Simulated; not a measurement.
## TaInSe3 (model cell, started as cubic perovskite with Ta in the octahedra): phonon inputs changed

Wanted: the effect of changed and faulty phonon settings on TaInSe3 (model cell, started as cubic perovskite with Ta in the octahedra).

Main program and level: unnamed code; DFT PBEsol, scalar-relativistic, plane waves, PAW.

The structure was built from a prototype and need not be the compound's stable phase.

### 1. The starting structure

The structure is cubic, space group Pm-3m (No. 221). Conventional cell: a = 5.019 Å, b = 5.019 Å, c = 5.019 Å, α = 90.00°, β = 90.00°, γ = 90.00°. In has 12 Se at 3.55 Å nearest. Nearest to Ta lie 6 Se at 2.51 Å. Se has 2 Ta at 2.51 Å nearest. Farther neighbours and most contacts between anions are not listed.

### 2. The dispersion

The cell comes from relaxations at this level that are not shown. Stability and thermal properties need the whole zone. Linear response on a 2×2×2 q mesh gives force constants as far as a supercell of that size would.

Contents of input.yaml:

```yaml
crystal:
  lattice:
    - [5.019252156, 0.0, 0.0]
    - [0.0, 5.019252156, 0.0]
    - [0.0, 0.0, 5.019252156]
  atoms:
    - { symbol: In, position: [0.0, 0.0, 0.0] }
    - { symbol: Ta, position: [0.5, 0.5, 0.5] }
    - { symbol: Se, position: [0.5, 0.5, 0.0] }
    - { symbol: Se, position: [0.5, 0.0, 0.5] }
    - { symbol: Se, position: [0.0, 0.5, 0.5] }
kpoints:
  mp_grid: { grid: [6, 6, 6] }
hamiltonian:
  xc: pbesol
scf:
  occupations: { method: methfessel_paxton, width: 0.15 }
output:
  eigenvalues: true
phonons:
  method: dfpt
  qmesh: [2, 2, 2]
  temperatures: { t_max: 1000, t_step: 50 }
  qpath:
    path:
      - [[0.0, 0.0, 0.0], [0.0, 0.5, 0.0], [0.5, 0.5, 0.0], [0.0, 0.0, 0.0], [0.5, 0.5, 0.5], [0.0, 0.5, 0.0]]
      - [[0.5, 0.5, 0.5], [0.5, 0.5, 0.0]]
    npoints: 10
```

Started as:

```console
$ dft run input.yaml --threads 8 --pin off --max-ram 14336MiB --backend cpu --events-out ev --progress --plain --runs-dir out
```

Numbers of over 12 decimals in the logs are rounded to 6 here.

What it wrote:

```text
Engine: dft, aarch64-unknown-linux-gnu
Pseudopotentials: kind: paw
Pseudopotential: In, paw, valence charge 13, recommended cutoff 420 eV (normal), In.paw
Pseudopotential: Ta, paw, valence charge 13, recommended cutoff 420 eV (normal), Ta.paw
Pseudopotential: Se, paw, valence charge 16, recommended cutoff 420 eV (normal), Se.paw
Functional definition: PBEsol
  exchange = pbesol_x
  correlation = pbesol_c
Crystal: 5 atoms, lattice volume = 126.449 Å³
Basis set: ecut = 420 eV, 2517 PW (Γ), exchange–correlation on 72×72×72 points (8 copies of the dense FFT grid, shifted against one another)
Bands: 45, of which v1, the nominal top of the filled ones, is band 37 counted from 1 (36 counted from 0)
Symmetry: 48 space group operations
k-points: 20 of 216
Non-local potential: In, projectors of the file, l = 0: 2, l = 1: 2, l = 2: 2, l = 3: 2
Non-local potential: Ta, projectors of the file, l = 0: 3, l = 1: 2, l = 2: 2, l = 3: 1
Non-local potential: Se, projectors of the file, l = 0: 2, l = 1: 2, l = 2: 3, l = 3: 1
PAW form: soft (Blöchl's): semilocal exchange-correlation on the pseudo side does not see the compensation charge
PAW frozen core: In, regenerated for the run's functional, and the local potential with it (the file was generated under x = pbe(κ = 0.804, μ = 0.219515), c = pbe(β = 0.066725))
PAW frozen core: Ta, regenerated for the run's functional, and the local potential with it (the file was generated under x = pbe(κ = 0.804, μ = 0.219515), c = pbe(β = 0.066725))
PAW frozen core: Se, regenerated for the run's functional, and the local potential with it (the file was generated under x = pbe(κ = 0.804, μ = 0.219515), c = pbe(β = 0.066725))
PAW one-centre angular grid: In, 590 points (default); XC on 64 Gauss nodes
PAW one-centre angular grid: Ta, 590 points (default); XC on 64 Gauss nodes
PAW one-centre angular grid: Se, 590 points (default); XC on 64 Gauss nodes
Initial density: superposition of atomic densities (neutral atoms: chi_scale 0, normalization atom), corrected by the library's trained network
Initial wavefunctions: pseudopotential atomic-orbital guess
Functional: x = pbesol(κ = 0.804, μ = 0.123457), c = pbesol(β = 0.046)
SCF iter   1: F=—  HF=-31606.297952 eV  |F-HF|=—  |Δ(HF+E_count)|=         —  Δρ=3.77e-3  dr2=3.73e-2  ethr=1.77e-3  ⟨swp⟩=6.8  Hψ=3266  notcnv=0
preconditioner: auto → Resta (q_TF=auto, 2.495 Å⁻¹)  ε∞=4.5  [insulator: Δε(μ)=0.297 eV  Ē_g=10.562 eV  σ=0.150 eV  W_gap=0.93  n_scr=26 (ndim 8)  ℏωp=19.8 eV  f_vac=0.021  D(μ)=0.21/eV (n_scr^D=0)  ε∞_Penn≈4.5]
SCF iter   2: F=—  HF=-31606.290966 eV  |F-HF|=—  |Δ(HF+E_count)|=   6.99e-3  S|Δr|=    0.00e0  Δρ=1.81e-3  dr2=6.84e-3  ethr=5.05e-5  ⟨swp⟩=2.3  Hψ=1320  notcnv=0
SCF iter   3: F=—  HF=-31606.289206 eV  |F-HF|=—  |Δ(HF+E_count)|=   1.76e-3  S|Δr|=    0.00e0  Δρ=6.51e-4  dr2=1.32e-3  ethr=9.24e-6  ⟨swp⟩=2.0  Hψ=1073  notcnv=0  defer=3
SCF iter   4: F=—  HF=-31606.288929 eV  |F-HF|=—  |Δ(HF+E_count)|=   2.77e-4  S|Δr|=    0.00e0  Δρ=2.26e-4  dr2=1.07e-4  ethr=1.78e-6  ⟨swp⟩=2.0  Hψ=1063  notcnv=0  defer=3
SCF iter   5: F=—  HF=-31606.288914 eV  |F-HF|=—  |Δ(HF+E_count)|=   1.54e-5  S|Δr|=    0.00e0  Δρ=1.08e-4  dr2=1.38e-5  ethr=1.45e-7  ⟨swp⟩=2.0  Hψ=1576  notcnv=0  defer=3
SCF iter   6: F=—  HF=-31606.288919 eV  |F-HF|=—  |Δ(HF+E_count)|=   5.32e-6  S|Δr|=    0.00e0  Δρ=2.18e-5  dr2=5.23e-7  ethr=1.87e-8  ⟨swp⟩=2.9  Hψ=1648  notcnv=0  defer=3
SCF iter   7: F=—  HF=-31606.288916 eV  |F-HF|=—  |Δ(HF+E_count)|=   3.29e-6  S|Δr|=    0.00e0  Δρ=4.89e-6  dr2=2.47e-8  ethr=7.07e-10  ⟨swp⟩=2.0  Hψ=1212  notcnv=0  defer=3
SCF iter   8: F=—  HF=-31606.288916 eV  |F-HF|=—  |Δ(HF+E_count)|=   2.53e-8  S|Δr|=    0.00e0  Δρ=9.75e-7  dr2=1.35e-9  ethr=3.34e-11  ⟨swp⟩=2.0  Hψ=1224  notcnv=0  defer=3
SCF iter   9: F=—  HF=-31606.288916 eV  |F-HF|=—  |Δ(HF+E_count)|=  9.97e-10  S|Δr|=    0.00e0  Δρ=2.42e-7  dr2=9.58e-11  ethr=1.82e-12  ⟨swp⟩=2.0  Hψ=1585  notcnv=0  defer=3
SCF iter  10: F=—  HF=-31606.288916 eV  |F-HF|=—  |Δ(HF+E_count)|=  3.64e-11  S|Δr|=    0.00e0  Δρ=7.79e-8  dr2=1.07e-11  ethr=1.00e-12  ⟨swp⟩=10.3  Hψ=4478  notcnv=0
SCF iter  11: F=-31606.288916 eV  HF=-31606.288916 eV  |F-HF|=7.28e-12  |Δ(HF+E_count)|=    0.00e0  S|Δr|=    0.00e0  Δρ=1.58e-8  dr2=3.93e-13  ethr=1.00e-12  ⟨swp⟩=5.0  Hψ=3396  notcnv=0
SCF 1 converged in 11 iterations: F = -31606.288916 eV  dr2 = 3.93e-13
  greatest PAW one-centre occupation: 1.000 electrons in one spin orbital (limit 2), on the Se atom at site 3 (counted from 0), in its partial waves of l = 2
Initial density: read from a saved state, or passed on in memory by an earlier SCF of this step, an earlier step, the calling program or the single point that the run made first
iter 1 solved again at ethr=1.98e-7 eV; its pass at ethr=3.10e-3 eV (dr2=1.47e-4 eV) is discarded
SCF iter   1: F=—  HF=-31606.288915 eV  |F-HF|=—  |Δ(HF+E_count)|=         —  Δρ=4.59e-7  dr2=1.20e-10  ethr=1.98e-7  ⟨swp⟩=3.0  Hψ=5322  notcnv=0
eigensolver tolerance schedule: the retry pair's looser diagonalisation over-reported the residual by 1226704.17 of it (diagonalisation noise at an unbounded share of the residual, at the tolerance the schedule requests for it); recorded, not acted on — ethr = c·dr2/N_el stays at c = 1.0e-1
preconditioner: auto → Resta (q_TF=auto, 2.495 Å⁻¹)  ε∞=4.5  [insulator: Δε(μ)=0.296 eV  Ē_g=10.537 eV  σ=0.150 eV  W_gap=1.04  n_scr=26 (ndim 8)  ℏωp=19.8 eV  f_vac=0.020  D(μ)=-0.09/eV (n_scr^D=0)  ε∞_Penn≈4.5]
SCF iter   2: F=—  HF=-31606.288916 eV  |F-HF|=—  |Δ(HF+E_count)|=   7.84e-7  S|Δr|=    0.00e0  Δρ=2.30e-7  dr2=5.73e-11  ethr=1.00e-12  ⟨swp⟩=3.9  Hψ=2457  notcnv=0
SCF iter   3: F=—  HF=-31606.288916 eV  |F-HF|=—  |Δ(HF+E_count)|=  2.18e-11  S|Δr|=    0.00e0  Δρ=1.46e-7  dr2=1.27e-11  ethr=1.00e-12  ⟨swp⟩=1.0  Hψ=900  notcnv=0
SCF iter   4: F=-31606.288916 eV  HF=-31606.288916 eV  |F-HF|=7.28e-12  |Δ(HF+E_count)|=  7.28e-12  S|Δr|=    0.00e0  Δρ=1.01e-7  dr2=5.72e-12  ethr=1.00e-12  ⟨swp⟩=3.1  Hψ=1975  notcnv=0
SCF 2 converged in 4 iterations: F = -31606.288916 eV  dr2 = 5.72e-12
phonons: the bands overlap, so this run is a metal and interpolates without the dipole-dipole term. If the crystal is really an insulator or semiconductor, its LO-TO splitting is missing
NSCF: frozen V_eff on 20 k-points
NSCF: frozen V_eff on 64 k-points
DFPT response loops at q = (0, 0, 0) (fractional): preconditioner auto → Kerker (q_TF=auto, 2.495 Å⁻¹) (partly filled bands, converged f_vac=0.020); β = 1.00, the filter's whole step (`scf.mixing.beta` (0.50) is not read by the response loops under this deck's `scf.mixing.preconditioner`; to damp them name `kerker` or `kerker_dos`, under which they read `scf.mixing.beta`, and type it under 1.00, their step now; both keys bind the ground state too); Broyden in place of MSR1
NSCF: frozen V_eff on 128 k-points
DFPT response loops at q = (0, 0, -0.5) (fractional): mixed as the last ones told, above
NSCF: frozen V_eff on 128 k-points
DFPT response loops at q = (0, -0.5, -0.5) (fractional): mixed as the last ones told, above
NSCF: frozen V_eff on 128 k-points
DFPT response loops at q = (-0.5, -0.5, -0.5) (fractional): mixed as the last ones told, above
SCF converged after 11 iterations
Stability not checked: this state was not tested for a lower state beside it, because cold or Methfessel-Paxton smearing, or corrected tetrahedra, fill the levels in a way that the test cannot read (fill_not_monotonic; see scf.lower_state_search)
Free energy (F): -31606.288916 eV
Harris-Foulkes:  -31606.288916 eV  (|F-HF|=7.28e-12)
Internal energy: -31606.296040 eV  (E = F + TS)
E sigma→0 (E₀):  -31606.290697 eV
Entropy (-TS):   0.007124 eV (1.425 meV/atom)
Fermi energy:    9.195485 eV
Step filling:    the computed levels leave a gap of 0.2962 eV = 2.0 smearing widths at the electron count; against every level under it full and every level over it empty, smearing changes F+E_penalty+E_count by +1.807 meV and its σ→0 estimate by +0.026 meV
--- Per-component energies (eV) ---
  E_band       = -1374.841015
  E_kinetic    = 961.016578
  E_local      = -9597.017786  (includes V_loc(G=0)·N_el)
  E_nonlocal   = -1395.210894
  E_hartree    = 4503.994050
  E_xc         = -740.930590
  E_vxc        = -598.025795  (∫ρ·V_xc dr)
  E_paw        = -17953.431845  (= ΣΔE_a)
  E_vpaw       = 246.410396  (= ΣTr[D̂ρ^β])
  E_aug_tail   = -0.001649  (compensation charges beyond the density's cutoff)
  E_ewald      = -7388.188805
  E_core_change = 3.474900  (= ΣΔE_core)
  E_smearing   = 0.007124  (= −TS)
  E_closure    = -0.000000  (closes the sum)
  Σ components = -31606.288916   (vs F -31606.288916, Δ=0.00e0)
--- Band table (eV; the first three rows and the last of 20) ---
  k-point 0: bands = [... 33 lower, 7.8725, 8.3767, 8.3767, 8.3767, 8.3920, 8.3920, 8.3920, 10.7157, ... 4 higher]
  k-point 1: bands = [... 33 lower, 7.7335, 7.8138, 8.2466, 8.2466, 8.3873, 9.4599, 9.4599, 10.7262, ... 4 higher]
  k-point 2: bands = [... 33 lower, 7.4860, 8.3093, 8.3280, 8.3280, 8.4088, 10.5404, 10.5404, 10.7417, ... 4 higher]
  k-point 19: bands = [... 33 lower, 5.4114, 9.3707, 9.3707, 9.3707, 10.8226, 10.8226, 10.8226, 14.7938, ... 4 higher]
--- Phonons (Γ-DFPT): 4 representative perturbations + reference (Σ response iterations 12) ---
  ASR residual: 1.017e-4 → 0.000e0 eV/Å²; symmetrization residual: 4.311e-5 eV/Å²
  ASR residual per site (eV/Å²): 2.45e-5 1.02e-4 2.84e-5 2.84e-5 2.84e-5
  Γ frequencies (cm⁻¹): -31.20 -31.20 -31.20 0.00 0.00 0.00 51.57 51.57 51.57 59.30 59.30 59.30 225.01 225.01 225.01
--- Phonons (arbitrary-q DFPT): 4 irreducible q on the 2×2×2 mesh ---
  q = [0.0000, 0.0000, 0.0000] (star 1, of the zone-centre solve; hermiticity 7.22e-6, symmetrization 9.32e-12): -31.20 -31.20 -31.20 -0.00 -0.00 0.00 51.57 51.57 51.57 59.30 59.30 59.30 225.01 225.01 225.01
  q = [0.0000, 0.0000, -0.5000] (star 3, 9 solved perturbations in 504 linear systems a pass and spin channel, the states on 64 of 216 k-point pairs; hermiticity 1.26e-6, symmetrization 2.68e-12): -19.84 -19.84 18.37 18.37 40.68 49.09 49.09 74.61 79.43 79.43 83.27 145.46 223.57 223.57 267.16
  q = [0.0000, -0.5000, -0.5000] (star 3, 9 solved perturbations in 504 linear systems a pass and spin channel, the states on 64 of 216 k-point pairs; hermiticity 7.27e-6, symmetrization 3.57e-13): -71.42 -26.86 -26.86 -8.76 -5.91 75.00 75.00 75.59 75.59 121.57 147.30 147.30 160.75 220.59 283.25
  q = [-0.5000, -0.5000, -0.5000] (star 1, 4 solved perturbations in 184 linear systems a pass and spin channel, the states on 64 of 216 k-point pairs; hermiticity 6.93e-8, symmetrization 7.64e-12): -70.01 -70.01 -70.01 -19.91 -19.91 -19.91 106.80 106.80 116.57 116.57 116.57 146.69 146.69 146.69 299.46
  sum rule: each row above includes the acoustic sum rule's correction from the zone centre's row sums; it moved no ω² by more than (0.39 cm⁻¹)²
  mesh force constants: q→R imaginary residual 4.34e-18; ASR residual 1.017e-4 → 0.000e0 eV/Å²; symmetrization residual 1.421e-14 eV/Å²
  interpolated dispersion: 62 rows × 15 modes
  density of states and harmonic sums: on the 12×12×12 q-mesh, interpolated from the force constants of a 2×2×2 supercell (no non-analytic term)
  largest difference from the sums on the solved wave vectors: F 9.50e-2 eV, S 1.23e-4 and C_V 2.81e-5 eV/K
  zero-point energy: 0.082107 eV/cell   skipped modes (ω ≤ 0): 326, of them read as no rigid motion or as one in doubt: 323 (3.802e0 modes/cell left out, lowest -71.42 cm⁻¹)   left out of the sums: 2.54e-1 of the cell's modes: C_V's classical limit lies that fraction below 3 k_B per atom; for a crystal, a wire or a layer, F and S can be off by more, and a phonons.interpolated_qmesh denser along its periods is the remedy for the sampling
```

Run time: 6.8 min. Hardware: 8 threads of Arm Neoverse N1, shared host; peak memory 1.5 GiB.

Reading the cycles: dr2 is the Hartree energy of the density residual (eV), the measure of convergence; HF is the Harris–Foulkes estimate of the energy, which meets the free energy F at convergence.

This step gave:

* volume per atom: 25.29 Å³
* gap on the k-mesh: 0 eV
* sum-rule residual before enforcement: 1.02e-4 eV/Å²
* lowest frequency on the path: -71.42 cm⁻¹
* point group: m-3m
* highest frequency on the path or at a solved wavevector: 299.5 cm⁻¹
* highest optical mode at the zone centre (no LO-TO term): 225.0 cm⁻¹
* lowest optical zone-centre mode: -31.2 cm⁻¹
* lowest mode on the q mesh (acoustic modes at Γ apart): -71.42 cm⁻¹

Frequencies (cm⁻¹) solved at each irreducible wavevector; negative means imaginary. Frequencies by wavevector, by row:

```
q in reciprocal lattice units  star  mode 1  mode 2  mode 3  mode 4  mode 13  mode 14  mode 15
                        0 0 0     1   -31.2   -31.2   -31.2       0      225      225      225
                     0 0 -0.5     3   -19.8   -19.8    18.4    18.4    223.6    223.6    267.2
                  0 -0.5 -0.5     3   -71.4   -26.9   -26.9    -8.8    160.8    220.6    283.2
               -0.5 -0.5 -0.5     1     -70     -70     -70   -19.9    146.7    146.7    299.5
```

Symmetry leaves 4 wavevectors to solve. The lowest mode among them, the acoustic zeros apart, lies at q = (0, -0.5, -0.5) and is imaginary, 71.4i cm⁻¹, so the energy falls along it.

(Part 1 of 2 ends here.)

[Logs are printed without paths, hosts, clocks, repeated set-up lines and the standing remarks that a program may print on its own settings, such as how far it seeks lower states.]

[Hosts, paths, dates, database ids (printed as entryN), source tags and the programs' standing remarks are cut or masked in the printed files.]
